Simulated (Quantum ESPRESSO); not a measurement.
# Calculated records

```xyz
8
Lattice="3.150 0.000 0.000 0.000 3.150 0.000 0.000 0.000 26.025" Properties=species:S:1:pos:R:3 subject="Mo(100): thickness series by an ASE script" method="plane-wave DFT, PBE, GBRV ultrasoft pseudopotentials (and 1 further level or step)" program="Quantum ESPRESSO 7.5" settings_of_one_run="cutoff 40 Ry, smearing, Marzari-Vanderbilt smearing, smearing width 0.02 Ry, SCF threshold 1.00e-7, metal on, maxstep 100, builder bcc100, a 3.15, (3, 4, 5, 6, 7, 8) layers, vacuum 7.5, k 10, k2 10, gbrv-pbe-1.5 potentials, 10×10×1 k-mesh, assume isolated esm, esm bc bc1" cost="2 runs, 28 min in all on 4 MPI ranks of Arm Neoverse V1, shared host (the runs of this entry)" notes="The slabs are cut from the bulk at the tabulated lattice constant and not relaxed; the surface energy comes from a straight line through the energies of all but the thinnest slab." work_function_of_the_thickest_slab_pbe_gbrv_ultrasoft="3.95 eV" unrelaxed_surface_energy_pbe_gbrv_ultrasoft="3.56 J/m²" work_function_of_the_thickest_slab_rpbe_gbrv_ultrasoft_made_under_pbe="3.80 eV" unrelaxed_surface_energy_rpbe_gbrv_ultrasoft_made_under_pbe="3.31 J/m²"
Mo    1.575    1.575    7.500
Mo    0.000    0.000    9.075
Mo    1.575    1.575   10.650
Mo    0.000    0.000   12.225
Mo    1.575    1.575   13.800
Mo    0.000    0.000   15.375
Mo    1.575    1.575   16.950
Mo    0.000    0.000   18.525
```

[Logs are printed without paths, hosts, clocks, repeated set-up lines and the standing remarks that a program may print on its own settings, such as how far it seeks lower states.]

[Hosts, paths, dates, database ids (printed as entryN), source tags and the programs' standing remarks are cut or masked in the printed files.]

[Maps of the electrostatic potential energy from the unnamed code leave out the sawtooth potential of an applied field or a dipole correction, so their vacuum need not be flat; planar profiles and work functions include it.]
